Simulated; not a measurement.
# B on Ag(100): change of the work function

How does B on the hollow site change the work function of Ag(100) as the layer fills?

Main program and level: unnamed code; plane-wave DFT, PBE, built-in PAW.

Report form: the programs' logs are mostly left out.

## (1) The structure

The cell holds 4 atoms: 4 Ag. Its edges and angles: a = 2.892 Å, b = 2.892 Å, c = 24.135 Å, α = 90.0°, β = 90.0°, γ = 90.0°. Vacuum lies along c.

## (2) The clean slab

The bare slab comes first, as the zero from which every change is counted. The two lowest layers are held at bulk places and the upper ones relax. The dipole correction removes the false field that a one-sided slab makes across the periodic vacuum, so each face gets a flat vacuum level of its own.

File input.yaml:

```yaml
crystal:
  lattice:
    - [2.8920667351, 0.0, 0.0]
    - [0.0, 2.8920667351, 0.0]
    - [0.0, 0.0, 24.135]
  atoms:
    - { symbol: Ag, position: [0.5, 0.5, 0.3729024239] }
    - { symbol: Ag, position: [0.0, 0.0, 0.4576341413] }
    - { symbol: Ag, position: [0.5, 0.5, 0.5423658587] }
    - { symbol: Ag, position: [0.0, 0.0, 0.6270975761] }
kpoints:
  mp_grid: { grid: [10, 10, 1] }
hamiltonian:
  xc: pbe
scf:
  occupations: { method: fermi_dirac, width: 0.1 }
  convergence: { dr2_threshold: 1.0e-08 }
efield:
  axis: 3
  dipole_correction: true
  ramp_position: 0.97
  ramp_width: 0.06
relax:
  f_tol: 0.02
  max_steps: 60
  constraints: [{ sites: [0, 1] }]
output:
  write_potential: true
  write_density: true
  volumetric_format: npy
```

Started as:

```bash
$ dft run input.yaml --threads 4 --pin off --max-ram 12288MiB --backend cpu --events-out ev --progress --plain --runs-dir out
```

It took 12 s on 4 threads of Arm Neoverse V2, shared host; peak memory 0.54 GiB; 48 s of CPU time.

Relaxation path:

```csv
step,energy less that of the first step (eV),largest force component (eV/Å)
1,0.0000,0.1346
2,-0.0061,0.0991
3,-0.0100,0.0092
```

Forces are held to the 8 operations that the run works with; a distortion that breaks them can't arise in this run.

The atoms that moved most (Å):

```csv
atom,dx,dy,dz,length
Ag4,0.000,0.000,0.099,0.099
Ag3,0.000,0.000,0.069,0.069
```

This step gave:

* energy at zero smearing: -30361.3420 eV
* work function, upper face: 4.204 eV
* dipole along the normal: -4.57e-4 e·Å

Running mean over 2.045 Å of the planar mean; the ramp of the sawtooth is left out. Electron's electrostatic potential energy less the Fermi level against z:

```csv
z (Å),electron's electrostatic potential energy less the Fermi level (eV)
3,4.19
4,4.19
5,4.19
6,4.14
7,3.59
8,-1.30
9,-5.71
10,-6.02
11,-6.02
12,-5.60
13,-5.93
14,-5.84
15,-5.80
16,-2.85
17,3.04
18,4.12
19,4.20
20,4.20
21,4.20
```

The relaxation took 3 steps and lowered the energy by 0.0100 eV; the largest force on the free atoms ends at 0.0092 eV/Å.

The work function of the upper face is 4.20 eV.

## (3) The covered slab, k-mesh 5×5×1, coverage 0.25 ML

System of this step: Ag16B (B/Ag(100)). The cell holds 17 atoms: 16 Ag and 1 B. Cell: a = 5.784 Å, b = 5.784 Å, c = 25.264 Å, α = 90.0°, β = 90.0°, γ = 90.0°. Vacuum lies along c.

The clean slab as it ended is repeated in the plane and the adsorbate is set on one face; the cell's size fixes the coverage, and the k-mesh shrinks with it to keep the sampling density about even. Adsorbate and upper layers relax, since the dipole depends on the height.

File input.yaml:

```yaml
crystal:
  lattice:
    - [5.7841334702, 0.0, 0.0]
    - [0.0, 5.7841334702, 0.0]
    - [0.0, 0.0, 25.2641139449]
  atoms:
    - { symbol: Ag, position: [0.25, 0.25, 0.3562365187] }
    - { symbol: Ag, position: [0.0, 0.0, 0.4371813721] }
    - { symbol: Ag, position: [0.25, 0.25, 0.5208653162] }
    - { symbol: Ag, position: [0.0, 0.0, 0.60297162] }
    - { symbol: Ag, position: [0.25, 0.75, 0.3562365187] }
    - { symbol: Ag, position: [0.0, 0.5, 0.4371813721] }
    - { symbol: Ag, position: [0.25, 0.75, 0.5208653162] }
    - { symbol: Ag, position: [0.0, 0.5, 0.60297162] }
    - { symbol: Ag, position: [0.75, 0.25, 0.3562365187] }
    - { symbol: Ag, position: [0.5, 0.0, 0.4371813721] }
    - { symbol: Ag, position: [0.75, 0.25, 0.5208653162] }
    - { symbol: Ag, position: [0.5, 0.0, 0.60297162] }
    - { symbol: Ag, position: [0.75, 0.75, 0.3562365187] }
    - { symbol: Ag, position: [0.5, 0.5, 0.4371813721] }
    - { symbol: Ag, position: [0.75, 0.75, 0.5208653162] }
    - { symbol: Ag, position: [0.5, 0.5, 0.60297162] }
    - { symbol: B, position: [0.25, 0.25, 0.6437634813] }
kpoints:
  mp_grid: { grid: [5, 5, 1] }
hamiltonian:
  xc: pbe
scf:
  occupations: { method: fermi_dirac, width: 0.1 }
  convergence: { dr2_threshold: 1.0e-08 }
efield:
  axis: 3
  dipole_correction: true
  ramp_position: 0.97
  ramp_width: 0.06
relax:
  f_tol: 0.02
  max_steps: 60
  constraints: [{ sites: [0, 1, 4, 5, 8, 9, 12, 13] }]
output:
  bader: true
  dos: { projected: true, e_range: [-8, 4] }
  write_potential: true
  write_density: true
  volumetric_format: npy
  elf: true
```

Run time: 3 min. Hardware: 4 threads; peak memory 3.4 GiB.

Relaxation path:

```csv
step,energy less that of the first step (eV),largest force component (eV/Å)
1,0.0000,1.2719
2,-0.2545,0.9459
3,-0.4023,0.3990
4,-0.4732,0.2335
5,-0.4963,0.0786
6,-0.4978,0.0056
```

Forces are held to the 8 operations that the run works with; a distortion that breaks them can't arise in this run.

The atoms that moved most (Å):

```csv
atom,dx,dy,dz,length
B17,0.000,0.000,-0.756,0.756
Ag16,0.061,0.061,0.099,0.131
Ag8,-0.061,0.061,0.099,0.131
Ag12,0.061,-0.061,0.099,0.131
Ag4,-0.061,-0.061,0.099,0.131
Ag15,0.000,0.000,0.028,0.028
```

The relaxed structure:

```cif
data_structure
_symmetry_space_group_name_H-M 'P 1'
_symmetry_Int_Tables_number 1
_cell_length_a 5.7841
_cell_length_b 5.7841
_cell_length_c 25.2641
_cell_angle_alpha 90.000
_cell_angle_beta 90.000
_cell_angle_gamma 90.000
_cell_volume 845.24
loop_
_atom_site_label
_atom_site_type_symbol
_atom_site_fract_x
_atom_site_fract_y
_atom_site_fract_z
_atom_site_occupancy
Ag1 Ag 0.25000 0.25000 0.35624 1
Ag2 Ag 0.00000 0.00000 0.43718 1
Ag3 Ag 0.25000 0.25000 0.52080 1
Ag4 Ag 0.98950 0.98950 0.60689 1
Ag5 Ag 0.25000 0.75000 0.35624 1
Ag6 Ag 0.00000 0.50000 0.43718 1
Ag7 Ag 0.25000 0.75000 0.52073 1
Ag8 Ag 0.98950 0.51050 0.60689 1
Ag9 Ag 0.75000 0.25000 0.35624 1
Ag10 Ag 0.50000 0.00000 0.43718 1
Ag11 Ag 0.75000 0.25000 0.52073 1
Ag12 Ag 0.51050 0.98950 0.60689 1
Ag13 Ag 0.75000 0.75000 0.35624 1
Ag14 Ag 0.50000 0.50000 0.43718 1
Ag15 Ag 0.75000 0.75000 0.52197 1
Ag16 Ag 0.51050 0.51050 0.60689 1
B17 B 0.25000 0.25000 0.61384 1
```

Numbers from this step:

| Item | Value |
| --- | --- |
| energy at zero smearing | -121599.2673 eV |
| work function, upper face | 4.735 eV |
| work function, lower face | 4.256 eV |
| dipole along the normal | -0.08855 e·Å |
| step between the vacuum levels | 0.4790 eV |

Running mean over 2.045 Å of the planar mean; the ramp of the sawtooth is left out. The electron's electrostatic potential energy less the Fermi level by z:

z (Å), electron's electrostatic potential energy less the Fermi level (eV) and a bar from the least value:
```
      3.5       4.26 #############################
      4.0       4.26 #############################
      4.5       4.26 #############################
      5.0       4.25 #############################
      5.5       4.24 #############################
      6.0       4.21 #############################
      6.5       4.09 ############################
      7.0       3.65 ###########################
      7.5       1.96 #######################
      8.0      -1.24 ##############
      8.5      -4.28 ######
      9.0      -5.66 ###
      9.5      -5.91 ##
     10.0      -5.97 ##
     10.5      -6.00 ##
     11.0      -5.96 ##
     11.5      -5.72 ###
     12.0      -5.51 ###
     12.5      -5.59 ###
     13.0      -5.82 ##
     13.5      -5.67 ###
     14.0      -5.42 ###
     14.5      -5.93 ##
     15.0      -6.74 
     15.5      -6.60 
     16.0      -4.46 ######
     16.5      -0.50 ################
     17.0       2.94 #########################
     17.5       4.28 #############################
     18.0       4.61 ##############################
     18.5       4.70 ##############################
     19.0       4.73 ##############################
     19.5       4.73 ##############################
     20.0       4.73 ##############################
     20.5       4.73 ##############################
     21.0       4.73 ##############################
     21.5       4.73 ##############################
     22.0       4.73 ##############################
```

The density of states has structure finer than the step of the table below, so its rows give means over 0.25 eV, whole bins alone (the curve runs from -8 to 1.98 eV). Peaks (eV: height): -5.140: 103, -5.080: 79.6, -4.900: 91.5, -4.810: 84.9, -4.360: 85.0, -3.130: 97.7, -3.040: 115.

Table of density of states by energy, zero at the Fermi level; means over each step:

```csv
energy (eV),density of states (states/eV a cell)
-7.25,0
-7.00,0.301
-6.75,2.11
-6.50,3.92
-6.25,8.97
-6.00,21.7
-5.75,47.3
-5.50,44.1
-5.25,52.2
-5.00,45.1
-4.75,40.4
-4.50,63.7
-4.25,53.2
-4.00,51.0
-3.75,55.2
-3.50,55.1
-3.25,62.7
-3.00,59.4
-2.75,13.8
-2.50,3.26
-2.25,3.10
-2.00,6.65
-1.75,2.97
-1.50,3.53
-1.25,4.30
-1.00,5.11
-0.75,5.00
-0.50,5.47
-0.25,5.07
0.00,6.94
0.25,5.82
0.50,2.94
0.75,4.81
1.00,6.16
1.25,6.83
1.50,2.77
1.75,6.75
```

Projected DOS per atom over height of the atomic layer and energy from the Fermi level. Layers: Ag4 Ag4 Ag4 Ag4B from below.

Ten even steps from '_' (0.00 states/eV) to '@' (4.63 states/eV), each cell a mean:
```
________
________
________
________
________
________
________
________
________
________
::::::__
@@@@##--
@@==##**
%%++++##
**####**
++++++++
==%%++==
..====--
______..
________
________
________
```
Columns: height of the atomic layer (Å) from 9 to 15.4; rows upwards: energy from the Fermi level (eV) from -7.96 to 1.95.

Electrostatic potential energy in the ca plane at fractional y = 0.250, with atoms of Ag and B within 0.2 Å of it. With pseudopotentials it is smooth inside the atoms' cores, unlike the true potential.

Ten even steps from '0' (-37 eV) to '9' (7 eV), each cell a mean:
```
99988889999999888899999999999999999999999999
99853468999998643579999999999999999999999999
98520037999997300158999999999999999999999999
98400026999996200048999999999999999999999999
98520037999997310158999999999999999999999999
99854468999998643579999999999999999999999999
99988889999999888899999999999999999999999999
99998899998999988999999999999999999999999999
99876689999999866789988899999999999999999999
98631248999998521368863479999999999999999999
98510026999997200047720048999999999999999999
98510026999997200047720048999999999999999999
99631248999998521368863479999999999999999999
99876689999999866789988899999999999999999999
99998899998999988999999999999999999999999999
```
Columns run along c (16.0 Å, from fractional 0.29 to 0.93 of the cell; values clipped at the 3rd and 97th percentile), rows up along a (5.8 Å). Atoms in or near the plane, at fractional coordinates: Ag at (0.36, 0.25), Ag at (0.52, 0.25), Ag at (0.36, 0.75), Ag at (0.52, 0.75), B at (0.61, 0.25).

ELF in the ca plane at fractional y = 0.250, with atoms of Ag and B within 0.2 Å of it. It is the smooth field of the valence electrons, not physical close to the nuclei.

Values, 8 rows by 16 columns, each cell a mean:
```
0.15 0.28 0.21 0.17 0.18 0.25 0.22 0.16 0.18 0.13 0.03 0.00 0.00 0.00 0.00 0.00
0.21 0.64 0.40 0.16 0.18 0.57 0.50 0.15 0.14 0.08 0.02 0.00 0.00 0.00 0.00 0.00
0.20 0.56 0.35 0.16 0.18 0.49 0.43 0.15 0.14 0.09 0.02 0.00 0.00 0.00 0.00 0.00
0.14 0.21 0.19 0.17 0.18 0.20 0.18 0.18 0.21 0.16 0.04 0.00 0.00 0.00 0.00 0.00
0.14 0.27 0.21 0.17 0.18 0.25 0.22 0.34 0.55 0.36 0.07 0.01 0.00 0.00 0.00 0.00
0.21 0.64 0.41 0.16 0.17 0.57 0.49 0.39 0.34 0.50 0.09 0.01 0.00 0.00 0.00 0.00
0.19 0.55 0.35 0.16 0.17 0.49 0.42 0.41 0.50 0.49 0.08 0.01 0.00 0.00 0.00 0.00
0.14 0.21 0.19 0.17 0.18 0.20 0.18 0.27 0.43 0.29 0.06 0.01 0.00 0.00 0.00 0.00
```
Columns run along c (16.0 Å, from fractional 0.29 to 0.93 of the cell), rows up along a (5.8 Å). Atoms in or near the plane, at fractional coordinates: Ag at (0.36, 0.25), Ag at (0.52, 0.25), Ag at (0.36, 0.75), Ag at (0.52, 0.75), B at (0.61, 0.25).

Valence density in the ca plane at fractional y = 0.250, with atoms of Ag and B within 0.2 Å of it. It is the smooth field of the valence electrons, not physical close to the nuclei.

Ten steps, logarithmic in the rise over the least value, from '0' (0 e/Å³) to '9' (18 e/Å³), each cell a mean:
```
00112211111111122111111100000000000000000000
01245532111111355421111000000000000000000000
01478863110112689742100000000000000000000000
01589973100013799852100000000000000000000000
01478863110112688741100000000000000000000000
00245532111111355421111000000000000000000000
00112211111111122211111100000000000000000000
00011111111111111111111110000000000000000000
00123321111111234311122211000000000000000000
01367752111112477632223321000000000000000000
01589973110013699852222221000000000000000000
01589973110013699852222221000000000000000000
01367752111112477632223321000000000000000000
00123321111111233211122211000000000000000000
00011111111111111111111110000000000000000000
```
Columns run along c (16.0 Å, from fractional 0.29 to 0.93 of the cell), rows up along a (5.8 Å). Atoms in or near the plane, at fractional coordinates: Ag at (0.36, 0.25), Ag at (0.52, 0.25), Ag at (0.36, 0.75), Ag at (0.52, 0.75), B at (0.61, 0.25).

The relaxation took 6 steps and lowered the energy by 0.50 eV; the largest force on the free atoms ends at 0.0056 eV/Å.

By hand: a sheet of dipoles makes a step −p/(ε₀A) in the electron's potential. With e/ε₀ = 180.95 V·Å, p = -0.08855 e·Å and A = 33.46 Å², that is −180.95 × (-0.08855) / 33.46 = +0.479 eV, and the two vacuum levels of the run differ by +0.479 eV.

The covered face has 4.74 eV, +0.53 eV against the clean one; the bare back face has moved by +0.06 eV, a measure of how thin the slab is. The added atoms end 0.2 Å over the highest substrate atom on average, so this is no overlayer any more.

## (4) The covered slab, k-mesh 5×5×1, coverage 0.5 ML

System of this step: Ag8B (B/Ag(100)). The cell holds 18 atoms: 16 Ag and 2 B. Its edges and angles: a = 5.784 Å, b = 5.784 Å, c = 25.264 Å, α = 90.0°, β = 90.0°, γ = 90.0°. Vacuum lies along c.

Another coverage, to see how the dipoles act on each other as their distance changes.

Changes to input.yaml since step 3:

```diff
@@ -23,2 +23,3 @@
     - { symbol: B, position: [0.25, 0.25, 0.6437634813] }
+    - { symbol: B, position: [0.75, 0.75, 0.6437634813] }
 kpoints:
@@ -45,2 +46 @@
   volumetric_format: npy
-  elf: true
```

Elapsed: 2.9 min, on 4 threads; peak memory 3.4 GiB; 12 min of CPU time.

Relaxation path:

```csv
step,energy less that of the first step (eV),largest force component (eV/Å)
1,0.0000,1.2275
2,-0.3966,0.7783
3,-0.6187,0.3360
4,-0.6917,0.1408
5,-0.7035,0.0551
6,-0.7049,0.0101
```

Forces are held to the 16 operations that the run works with; a distortion that breaks them can't arise in this run.

The atoms that moved most (Å):

```csv
atom,dx,dy,dz,length
B18,0.000,0.000,-0.492,0.492
B17,0.000,0.000,-0.492,0.492
Ag4,0.000,0.000,0.117,0.117
Ag8,0.000,0.000,0.117,0.117
Ag16,0.000,0.000,0.117,0.117
Ag12,0.000,0.000,0.117,0.117
Ag3,0.000,0.000,0.013,0.013
Ag15,0.000,0.000,0.013,0.013
```

Final coordinates:

```xyz
18
Lattice="5.7841 0.0000 0.0000 0.0000 5.7841 0.0000 0.0000 0.0000 25.2641" Properties=species:S:1:pos:R:3
Ag    1.4460    1.4460    9.0000
Ag    0.0000    0.0000   11.0450
Ag    1.4460    1.4460   13.1726
Ag    0.0000    0.0000   15.3509
Ag    1.4460    4.3381    9.0000
Ag    0.0000    2.8921   11.0450
Ag    1.4460    4.3381   13.1487
Ag    0.0000    2.8921   15.3509
Ag    4.3381    1.4460    9.0000
Ag    2.8921    0.0000   11.0450
Ag    4.3381    1.4460   13.1487
Ag    2.8921    0.0000   15.3509
Ag    4.3381    4.3381    9.0000
Ag    2.8921    2.8921   11.0450
Ag    4.3381    4.3381   13.1726
Ag    2.8921    2.8921   15.3509
B     1.4460    1.4460   15.7716
B     4.3381    4.3381   15.7716
```

Numbers from this step:

* energy at zero smearing: -121752.7902 eV
* work function, upper face: 5.002 eV
* work function, lower face: 4.306 eV
* dipole along the normal: -0.1287 e·Å
* step between the vacuum levels: 0.6961 eV

The density of states has structure finer than the step of the table below, so its rows give means over 0.25 eV, whole bins alone (the curve runs from -8 to 1.98 eV). Peaks (eV: height): -5.230: 93.5, -5.080: 128, -4.870: 74.2, -4.540: 91.6, -3.820: 89.4, -3.490: 75.3, -3.310: 94.1.

The density of states by energy, zero at the Fermi level; means over each step:

energy (eV), density of states (states/eV a cell) and a bar:
```
    -7.75          0 
    -7.50          0 
    -7.25          1 
    -7.00          3 #
    -6.75          5 ###
    -6.50          8 #####
    -6.25         18 ##########
    -6.00         23 #############
    -5.75         44 #########################
    -5.50         49 ###########################
    -5.25         54 ##############################
    -5.00         50 ############################
    -4.75         41 #######################
    -4.50         51 #############################
    -4.25         44 ########################
    -4.00         43 ########################
    -3.75         50 ############################
    -3.50         49 ###########################
    -3.25         53 #############################
    -3.00         46 ##########################
    -2.75         10 ######
    -2.50          3 ##
    -2.25          9 #####
    -2.00          6 ###
    -1.75          3 ##
    -1.50          5 ##
    -1.25          9 #####
    -1.00          4 ##
    -0.75          5 ##
    -0.50          5 ###
    -0.25         10 #####
     0.00          4 ##
     0.25          4 ##
     0.50          7 ####
     0.75          6 ###
     1.00          5 ###
     1.25          8 ####
     1.50          5 ###
     1.75          5 ###
```

Projected DOS per atom over height of the atomic layer and energy from the Fermi level. Layers: Ag4 Ag4 Ag4 Ag4B2 from below.

Ten even steps from '_' (0.00 states/eV) to '@' (4.68 states/eV), each cell a mean:
```
________
________
________
______..
________
______..
________
________
________
________
==--::__
@@@@**..
%%==@@..
%%++**==
******++
==++++++
==%%++--
__----==
______--
______..
________
________
```
Columns: height of the atomic layer (Å) from 9 to 15.5 (not evenly spaced); rows upwards: energy from the Fermi level (eV) from -7.96 to 1.95.

The relaxation took 6 steps and lowered the energy by 0.70 eV; the largest force on the free atoms ends at 0.010 eV/Å.

The covered face has 5.00 eV, +0.80 eV against the clean one; the bare back face has moved by +0.11 eV, a measure of how thin the slab is.

## (5) The covered slab, k-mesh 10×10×1, coverage 1 ML

System of this step: Ag4B (B/Ag(100)). The cell holds 5 atoms: 4 Ag and 1 B. Its edges and angles: a = 2.892 Å, b = 2.892 Å, c = 25.264 Å, α = 90.0°, β = 90.0°, γ = 90.0°. Vacuum lies along c.

input.yaml, the sections that differ from step 4:

```yaml
crystal:
  lattice:
    - [2.8920667351, 0.0, 0.0]
    - [0.0, 2.8920667351, 0.0]
    - [0.0, 0.0, 25.2641139449]
  atoms:
    - { symbol: Ag, position: [0.5, 0.5, 0.3562365187] }
    - { symbol: Ag, position: [0.0, 0.0, 0.4371813721] }
    - { symbol: Ag, position: [0.5, 0.5, 0.5208653162] }
    - { symbol: Ag, position: [0.0, 0.0, 0.60297162] }
    - { symbol: B, position: [0.5, 0.5, 0.6437634813] }
kpoints:
  mp_grid: { grid: [10, 10, 1] }
relax:
  f_tol: 0.02
  max_steps: 60
  constraints: [{ sites: [0, 1] }]
output:
  bader: true
  write_potential: true
  write_density: true
  volumetric_format: npy
# hamiltonian, scf, efield: as in step 4
```

It took 27 s on 4 threads; peak memory 0.56 GiB; 1.8 min of CPU time.

Relaxation path:

```csv
step,energy less that of the first step (eV),largest force component (eV/Å)
1,0.0000,1.0020
2,-0.0822,0.6465
3,-0.2025,0.2628
4,-0.2332,0.1303
5,-0.2402,0.0159
6,-0.2404,0.0022
```

Forces are held to the 8 operations that the run works with; a distortion that breaks them can't arise in this run.

The atoms that moved most (Å):

```csv
atom,dx,dy,dz,length
B5,0.000,0.000,-0.409,0.409
Ag4,0.000,0.000,0.214,0.214
```

The relaxed structure:

```xyz
5
Lattice="2.8921 0.0000 0.0000 0.0000 2.8921 0.0000 0.0000 0.0000 25.2641" Properties=species:S:1:pos:R:3
Ag    1.4460    1.4460    9.0000
Ag    0.0000    0.0000   11.0450
Ag    1.4460    1.4460   13.1599
Ag    0.0000    0.0000   15.4477
B     1.4460    1.4460   15.8554
```

Running mean over 2.045 Å of the planar mean; the ramp of the sawtooth is left out. Table of electron's electrostatic potential energy less the Fermi level by z:

```csv
z (Å),electron's electrostatic potential energy less the Fermi level (eV)
3.5,4.12
4.0,4.12
4.5,4.12
5.0,4.11
5.5,4.11
6.0,4.07
6.5,3.96
7.0,3.54
7.5,1.88
8.0,-1.29
8.5,-4.31
9.0,-5.67
9.5,-5.92
10.0,-5.98
10.5,-6.01
11.0,-5.98
11.5,-5.75
12.0,-5.56
12.5,-5.66
13.0,-5.91
13.5,-5.68
14.0,-5.22
14.5,-6.34
15.0,-9.47
15.5,-11.3
16.0,-9.87
16.5,-5.58
17.0,0.00141
17.5,3.29
18.0,4.18
18.5,4.39
19.0,4.45
19.5,4.46
20.0,4.46
20.5,4.46
21.0,4.46
21.5,4.46
22.0,4.46
```

The relaxation took 6 steps and lowered the energy by 0.24 eV; the largest force on the free atoms ends at 0.0022 eV/Å.

The covered face has 4.46 eV, +0.26 eV against the clean one; the bare back face has moved by -0.08 eV, a measure of how thin the slab is.

(Continued in part 2 of 2.)

[Logs are printed without paths, hosts, clocks, repeated set-up lines and the standing remarks that a program may print on its own settings, such as how far it seeks lower states.]

[Hosts, paths, dates, database ids (printed as entryN), source tags and the programs' standing remarks are cut or masked in the printed files.]

[Maps of the electrostatic potential energy from the program leave out the sawtooth potential of an applied field or a dipole correction, so their vacuum need not be flat; planar profiles and work functions include it.]

[The density of states shown here was stored with 400 of the rows of the run's finer table, so its peaks can read low, often by over a quarter, or be missed, and its means over a window can be off by a tenth or more.]
